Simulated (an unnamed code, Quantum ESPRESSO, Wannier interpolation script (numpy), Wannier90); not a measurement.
# Berry curvature and Hall response of 2H MnSe2 monolayer, part 3 of 3

Aim: the intrinsic anomalous Hall and Nernst conductivities of 2H MnSe2 monolayer, and how far they are converged.

Quantum ESPRESSO and Wannier90; PBE, plane waves, spinors with spin–orbit coupling; Wannier interpolation.

So far. Step 4 (SCF on spinors): The run ends ferromagnetic, in the typed pattern.

## (11) Berry-phase sums

Level of this step: Wannier interpolation of PBE plane-wave DFT on spinors with spin-orbit coupling, PseudoDojo norm-conserving fully relativistic potentials; rigid bands, intrinsic parts; majority spin along the axis (Wannier interpolation script (numpy)).

Now the model is summed over the zone. Several meshes show the convergence; the finer ones use the symmetry of the state to skip equivalent points.

A script takes Wannier90's subspace and gauge as they are, with no iterations of its own, and reads the exact spin matrices. Pairs of states closer than 0.02 eV are damped in the spin and orbital sums (the key broadening serves the optics alone). Meshes are rounded to multiples of the Wannier mesh, and the results are averaged over the point group, which imposes its zeros and equalities. The cell holds 16.4 Å along the normal, vacuum included. Logs give S/cm of that cell; tables and results give the sheet's conductance, and components with a current or field along the normal have no meaning. The axis is that of the majority spin, which the programs print as a positive magnetization.

berry.in

```
seed = w
model = wannier90
reduce_mesh = true
fermi_energy = 1.15493
temperature = 100
threads = 4
electrons = 19
moments = -0.000 -0.000 2.468  0.000 -0.000 -0.137  -0.000 0.000 -0.137
meshes = 55 55 1  120 120 1  180 180 1
outer_window = -13.94 21.83
frozen_window = -13.94 4.15
broadening = 0.2
plane = -0.5 -0.5 -0.0  1 0 0  0 1 0
plane_points = 61
node_window = 0.2
node_mesh = 14
```

Launch:

```console
$ python berry.py berry.in
```

The log of the run:

```text
Wannier interpolation of Berry-phase quantities

 bands 94, functions 28, k-points 25 (5 5 1), neighbours 8
 states in the outer window: 76 to 93; frozen: 26 to 26
 subspace: Omega_I = 28.6584 A^2 [...]; least singular value of the projections 3.87e-01; [...]; share on the trial orbitals 0.9658
 total spread 39.0397 A^2
   n      centre (A)                     spread (A^2)
   1   -0.0002    0.0001    8.1750     2.1358
   2   -0.0002    0.0001    8.1750     2.2730
   3    0.0000    0.0000    8.1750     0.6642
   4    0.0000    0.0000    8.1750     0.9362
   5    0.0000   -0.0046    8.1750     0.6403
   6    0.0000   -0.0080    8.1750     0.7721
[...]
sums are averaged over 12 operations of the point group (6 with time reversal)
 Fermi level of the model for 19 electrons at 100 K: 1.1443 eV (-11 meV from the typed one)
 model ready after 1 s

 anomalous Hall conductivity at the Fermi level (S/cm)
   mesh            T = 0: yz          zx          xy    |  T: yz          zx          xy       seconds   points summed
   55   55    1          0.0         0.0       -35.2  |         0.0         0.0       -34.7       1.0      3025
  120  120    1          0.0         0.0       -35.0  |         0.0         0.0       -34.2       0.9      2725
  180  180    1          0.0         0.0       -34.4  |         0.0         0.0       -34.1       1.9      5875
 mesh 55 55 1: spin Hall z:xy x:yz y:zx       0.4       0.9       0.3; orbital     307.7    -188.1      23.3; Nernst   0.000   0.000   0.042
 mesh 120 120 1: spin Hall z:xy x:yz y:zx       0.2       0.8       0.4; orbital     306.8    -187.4      23.7; Nernst   0.000   0.000   0.043
 mesh 180 180 1: spin Hall z:xy x:yz y:zx       0.2       0.7       0.4; orbital     307.1    -187.1      23.6; Nernst   0.000   0.000   0.038
 largest part removed by the averaging on the shifted mesh 55 55 1 (noise of model and mesh): ahc 0, shc 0, ohc 0

 at the Fermi level, T = 100 K: states below 18.999, density of states 2.688 /eV a cell
 anomalous Nernst conductivity yz zx xy (A/(m K)):     0.000     0.000     0.038
 plasma energies xx yy zz (eV):    2.242    2.242    0.000
 spin moment of the model (muB):    0.000    0.000    2.251
 orbital moment about the atoms (muB):   0.0000   0.0000   0.0907
 spin Hall conductivity ((hbar/e) S/cm); rows current, columns field
   x         0.0        0.0        0.0
             0.0        0.0        0.7
             0.0       -0.4        0.0
   y         0.0        0.0       -0.7
             0.0        0.0        0.0
             0.4        0.0        0.0
   z         0.0        0.2        0.0
            -0.2        0.0        0.0
             0.0        0.0        0.0
 orbital (atom-centred) Hall conductivity ((hbar/e) S/cm); rows current, columns field
   x         0.0        0.0        0.0
             0.0        0.0     -187.1
             0.0      -23.6        0.0
   y         0.0        0.0      187.1
             0.0        0.0        0.0
            23.6        0.0        0.0
   z         0.0      307.1        0.0
          -307.1        0.0        0.0
             0.0        0.0        0.0
[...]
curvature map on 61 x 61 points: largest |Omega| x y z (A^2)        0.0        0.0        6.6

 touching points of neighbouring bands within 0.2 eV: 14 found (0 s; the search isn't exhaustive)
    k (fractional)              lower band  E-EF (eV)  Chern number
   0.3013  -0.0536   0.0000       19      -0.011 line or unresolved
  -0.0535   0.3013   0.0000       19      -0.011 line or unresolved
  -0.2777   0.1544   0.0000       19       0.114 line or unresolved
   0.1544  -0.2777   0.0000       19       0.113 line or unresolved
  -0.1339  -0.1352   0.0000       20       0.174 line or unresolved
  -0.1124   0.2707   0.0000       20       0.169 line or unresolved
   0.2708  -0.1115   0.0000       20       0.169 line or unresolved
   0.1514  -0.2703   0.0000       20       0.179 line or unresolved
  -0.2703   0.1515   0.0000       20       0.179 line or unresolved
   0.0627   0.2414   0.0000       19      -0.025 line or unresolved
   0.2414   0.0627   0.0000       19      -0.025 line or unresolved
  -0.2745   0.3094   0.0000       19      -0.072 line or unresolved
   0.3094  -0.2744   0.0000       19      -0.072 line or unresolved
   0.1354   0.1351   0.0000       20       0.173 line or unresolved

 done after 7 s
```

It took 7.1 s on 4 threads of Arm Neoverse V2, shared host; peak memory 0.19 GiB.

The model follows the run's bands within 1.5 eV of the Fermi energy to 18 meV r.m.s. and 62 meV at worst, inside the 50 and 400 meV that were set as limits.

On the meshes from coarse to fine the Hall conductance at 100 K reads -0.147, -0.144 and -0.144 e²/h. The last step changes it by under 1 %, so at the Fermi energy the sum has settled for this model.

On the meshes from coarse to fine the spin Hall component z:xy at 100 K reads 0.002, 0.001 and 0.001 (hbar/e) e²/h. The value is small.

T = 100 K, mesh [180, 180, 1]. Table of anomalous Hall conductivity, xy by shift of the Fermi energy, zero at the neutral filling:

shift of the Fermi energy (eV), anomalous Hall conductivity, xy (e²/h) and a bar from the least value:
```
    -1.50      -0.11 #####################
    -1.35       0.42 ##############################
    -1.20       0.27 ###########################
    -1.05       0.02 #######################
    -0.95       0.04 ########################
    -0.80       0.04 ########################
    -0.65      -0.10 #####################
    -0.50       0.02 #######################
    -0.35       0.00 #######################
    -0.20      -0.05 ######################
    -0.05      -0.12 #####################
     0.00      -0.14 ####################
     0.05      -0.17 ####################
     0.20      -0.43 ################
     0.35      -0.13 #####################
     0.50      -0.29 ##################
     0.65      -0.40 ################
     0.80      -0.51 ##############
     0.95      -0.65 ############
     1.05      -0.79 #########
     1.20      -0.86 ########
     1.35      -1.34 
     1.50       0.25 ###########################
```

Bands and moments of 0 K. The anomalous Nernst conductivity, xy by T:

| T (K) | anomalous Nernst conductivity, xy (nA/K) |
| --- | --- |
| 50 | 0.033 |
| 100 | 0.062 |
| 150 | 0.092 |
| 200 | 0.136 |
| 300 | 0.283 |
| 400 | 0.445 |
| 500 | 0.556 |

T = 100 K, mesh [180, 180, 1]. The spin Hall conductivity, z:xy by shift of the Fermi energy, zero at the neutral filling:

| shift of the Fermi energy (eV) | spin Hall conductivity, z:xy ((hbar/e) e²/h) |
| --- | --- |
| -1.50 | 0.181 |
| -1.35 | 0.346 |
| -1.20 | 0.232 |
| -1.05 | 0.007 |
| -0.95 | -0.008 |
| -0.80 | -0.014 |
| -0.65 | 0.049 |
| -0.50 | 0.002 |
| -0.35 | 0.01 |
| -0.20 | 0.01 |
| -0.05 | 0.005 |
| 0.00 | 0.001 |
| 0.05 | 0.007 |
| 0.20 | -0.179 |
| 0.35 | -0.013 |
| 0.50 | 0.157 |
| 0.65 | 0.211 |
| 0.80 | 0.267 |
| 0.95 | 0.337 |
| 1.05 | 0.381 |
| 1.20 | 0.424 |
| 1.35 | 0.532 |
| 1.50 | 0.681 |

The orbital current is built from atom-centred L of all projected shells; its size, and at times its sign, hang on that choice and on the model.

T = 100 K, mesh [180, 180, 1]. The orbital Hall conductivity, z:xy by shift of the Fermi energy, zero at the neutral filling:

| shift of the Fermi energy (eV) | orbital Hall conductivity, z:xy ((hbar/e) e²/h) |
| --- | --- |
| -1.50 | 0.595 |
| -1.40 | 0.664 |
| -1.30 | 1.01 |
| -1.20 | 1.50 |
| -1.10 | 1.45 |
| -1.00 | 1.39 |
| -0.90 | 1.24 |
| -0.80 | 0.683 |
| -0.65 | 0.483 |
| -0.55 | 0.719 |
| -0.45 | 0.856 |
| -0.35 | 0.932 |
| -0.25 | 0.995 |
| -0.15 | 1.18 |
| -0.05 | 1.27 |
| 0.00 | 1.30 |
| 0.05 | 1.32 |
| 0.15 | 1.42 |
| 0.25 | 1.71 |
| 0.35 | 1.99 |
| 0.45 | 2.39 |
| 0.55 | 2.62 |
| 0.65 | 2.76 |
| 0.80 | 2.96 |
| 0.90 | 3.10 |
| 1.00 | 3.23 |
| 1.10 | 3.16 |
| 1.20 | 3.31 |
| 1.30 | 4.74 |
| 1.40 | 8.32 |
| 1.50 | 8.93 |

Sign(Ω) log10(1 + |Ω|/Å²), Ω along z of the filled states over k along [1.0, 0.0, 0.0] and k along [0.0, 1.0, 0.0].

Values, 12 rows by 16 columns, each cell a mean:
```
 0.119 -0.169  0.103  0.412  0.456  0.415 -0.130 -0.127  0.268  0.411 -0.340 -0.351 -0.342 -0.301  0.063  0.361
 0.254  0.126 -0.039 -0.035  0.124  0.097 -0.129 -0.050  0.153  0.296 -0.301 -0.284 -0.186 -0.198 -0.303 -0.103
-0.284  0.117  0.157  0.011 -0.277 -0.634 -0.448 -0.070  0.128  0.183 -0.136 -0.366 -0.240 -0.157 -0.234 -0.362
-0.408 -0.057  0.391  0.369  0.259 -0.425 -0.675 -0.232  0.346  0.439  0.303 -0.234 -0.376 -0.315 -0.302 -0.366
 0.107  0.143  0.392  0.578  0.792  0.287 -0.220 -0.212  0.343  0.738  0.624  0.376  0.098  0.033  0.004  0.044
 0.266  0.150  0.147  0.215  0.558  0.361  0.032 -0.103 -0.005  0.283  0.536  0.290  0.152  0.136  0.241  0.313
-0.216 -0.162 -0.075 -0.077 -0.144 -0.367 -0.318 -0.143 -0.085 -0.144 -0.338 -0.307 -0.140 -0.085 -0.081 -0.172
 0.256  0.233  0.174  0.143 -0.154 -0.651 -0.675 -0.297  0.171  0.181 -0.276 -0.657 -0.620 -0.252  0.133  0.170
 0.398  0.326  0.341  0.422  0.407 -0.029 -0.385 -0.120  0.478  0.750  0.622  0.026 -0.335 -0.215  0.371  0.452
 0.397  0.264  0.183  0.273  0.402  0.406 -0.113 -0.050  0.160  0.466  0.590  0.337  0.080 -0.096  0.090  0.412
 0.281  0.325  0.225  0.213  0.309  0.381 -0.085 -0.081  0.116  0.209  0.256  0.214  0.167  0.102 -0.055 -0.055
-0.162  0.178  0.375  0.378  0.384  0.388 -0.015 -0.164  0.226  0.276 -0.154 -0.404 -0.250  0.110  0.269 -0.003
```
Columns: k along [1.0, 0.0, 0.0] from -0.5 to 0.5; rows upwards: k along [0.0, 1.0, 0.0] from -0.5 to 0.5.

## (12) Spin Hall conductivity by postw90

postw90 gives one component by its own formula, as a check of size and sign.

w.win

```
(the same file with)
berry = true
berry_task = shc
shc_method = qiao
berry_kmesh = 55 55 1
shc_alpha = 1
shc_beta = 2
shc_gamma = 3
kubo_adpt_smr = false
kubo_smr_fixed_en_width = 0.05
fermi_energy_min = 0.1549
fermi_energy_max = 2.1549
fermi_energy_step = 0.1
```

Launch:

```console
$ OMP_NUM_THREADS=1 mpirun -n 4 postw90.x w > shc.out
```

The log of the run:

```text
[excerpt: banners, tables of k-points and intermediate centres left out]
                                    SYSTEM
                                    ------
                              Lattice Vectors (Ang)
                    a_1     3.352453  -0.000000   0.000000
                    a_2    -1.676227   2.903310   0.000000
                    a_3     0.000000   0.000000  16.350000
                   Unit Cell Volume:     159.13798  (Ang^3)
                        Reciprocal-Space Vectors (Ang^-1)
                    b_1     1.874205   1.082073  -0.000000
                    b_2     0.000000   2.164146  -0.000000
                    b_3    -0.000000  -0.000000   0.384293
 *----------------------------------------------------------------------------*
 |   Site       Fractional Coordinate          Cartesian Coordinate (Ang)     |
 +----------------------------------------------------------------------------+
 | mn   1   0.00000   0.00000   0.50000   |    0.00000   0.00000   8.17500    |
 | se   1   0.33333   0.66667   0.59283   |   -0.00000   1.93554   9.69274    |
 | se   2   0.33333   0.66667   0.40717   |   -0.00000   1.93554   6.65726    |
 *----------------------------------------------------------------------------*
 *-------------------------------- POSTW90 -----------------------------------*
 |  Number of Wannier Functions               :                28             |
 |  Number of electrons per state             :                 1             |
 |  Scissor shift applied to conduction bands :             0.000             |
 |  Number of valence bands                   :       not defined             |
 |  Fermi energy     :      21 steps from    0.155 to    2.155 eV             |
 |  Output verbosity (1=low, 5=high)          :                 1             |
[... cut ...]
 | Completeness relation is fully satisfied [Eq. (B1), PRB 56, 12847 (1997)]  |
 +----------------------------------------------------------------------------+
 |                  b_k Vectors (Ang^-1) and Weights (Ang^2)                  |
 |                  ----------------------------------------                  |
 |            No.         b_k(x)      b_k(y)      b_k(z)        w_b           |
 |            ---        --------------------------------     --------        |
 +----------------------------------------------------------------------------+
 |                           b_k Directions (Ang^-1)                          |
 |                           -----------------------                          |
 |            No.           x           y           z                         |
 |            ---        --------------------------------                     |
 +----------------------------------------------------------------------------+
 Reading restart information from file w.chk :
 written on   at 21:41:16 ... done
 Reading overlaps from w.mmn in get_AA_R
 Computed and read Wannier centres different. This can happen for guiding_centres=T
 Reading spin matrices from w.spn in get_SS_R : Created
 Reading spin matrices from w.spn in get_SHC_R : Created
 Reading overlaps from w.mmn in get_SHC_R
 Properties calculated in module  b e r r y
   * Spin Hall Conductivity
     Qiao's SHC (Phys.Rev.B 98.214402)
     Fermi energy scan
 Calculation started
 Interpolation grid: 55 55 1
 Using fixed smearing
       fixed smearing width    0.050 eV
 Output data files related to Spin Hall conductivity:
   * w-shc-fermiscan.dat
 All done: postw90 exiting
```

Hardware: 4 MPI ranks.

T = 0 K, mesh [55, 55, 1]. The spin Hall conductivity, z:xy by shift of the Fermi energy, zero at the Fermi energy typed for the model:

```
shift of the Fermi energy (eV)  spin Hall conductivity, z:xy ((hbar/e) e²/h)
                        -1.000                                             0
                        -0.900                                        -0.027
                        -0.800                                        -0.066
                        -0.700                                         0.061
                        -0.600                                        -0.024
                        -0.500                                         0.022
                        -0.400                                         0.011
                        -0.300                                         0.008
                        -0.200                                          0.01
                        -0.100                                         0.003
                         0.000                                        -0.005
                         0.100                                         0.041
                         0.200                                        -0.117
                         0.300                                        -0.004
                         0.400                                         0.059
                         0.500                                         0.149
                         0.600                                         0.185
                         0.700                                         0.226
                         0.800                                         0.264
                         0.900                                         0.309
                         1.000                                         0.347
```

The scan is centred on the Fermi energy typed for the model. At zero temperature and on this coarse mesh it is a rough check: at zero shift it gives -0.005 against 0.001 from the script's dense sum.

## (13) By hand

The log gives -34.1 S/cm for a cell 16.35 Å high. A sheet's conductance is that value times the height: -34.1 S/cm × 16.35×10⁻⁸ cm = -0.558×10⁻⁵ S. One quantum is e²/h = 3.874×10⁻⁵ S, so the sheet carries -0.144 e²/h, whatever the vacuum.

## (14) Results

| Item | Value |
| --- | --- |
| state | ferromagnetic |
| anomalous Hall conductivity at 100 K, σ_xy | -0.144 e²/h |
| anomalous Nernst conductivity at 100 K, α_xy | 0.062 nA/K |
| spin Hall conductivity z:xy (spin:current,field) at 100 K | 0.001 (hbar/e) e²/h |
| Wannier functions | 28, miss along the path 18 meV r.m.s. near the Fermi energy |

At 100 K the intrinsic Hall conductivity of the sheet is -0.144 e²/h. The spin Hall conductivity z:xy is 0.001 (hbar/e) e²/h. A shift of the Fermi energy by ±0.1 eV moves the largest component between -0.357 and -0.094 e²/h, so doping, disorder or another functional can change it much. The curvature on the map reaches about 6.6 Å². In the results only the spin Hall component with the spin along the moments is given; where spin–orbit splittings are small, it also hangs on the damping of close pairs (0.02 eV here). Only the intrinsic part is computed; wherever there are carriers, scattering adds side-jump and skew parts of either sign. The typed magnetic state was kept; it was not shown to be the lowest, and a real sample may order otherwise.

[Logs and program files are shortened in this print: banners, set-up blocks, solver, clock and traceback lines can be left out without a mark of their own.]

[Logs are printed without paths, hosts, clocks, repeated set-up lines and the standing remarks that a program may print on its own settings, such as how far it seeks lower states.]

[Hosts, paths, dates, database ids (printed as entryN), source tags and the programs' standing remarks are cut or masked in the printed files.]

[Where a cell is said to come from a database of computed structures, the database is the Materials Project.]

[Lattice constants of own cells that a recipe calls measured were typed without a cited source.]

[This study's Quantum ESPRESSO runs used version 7.5.]
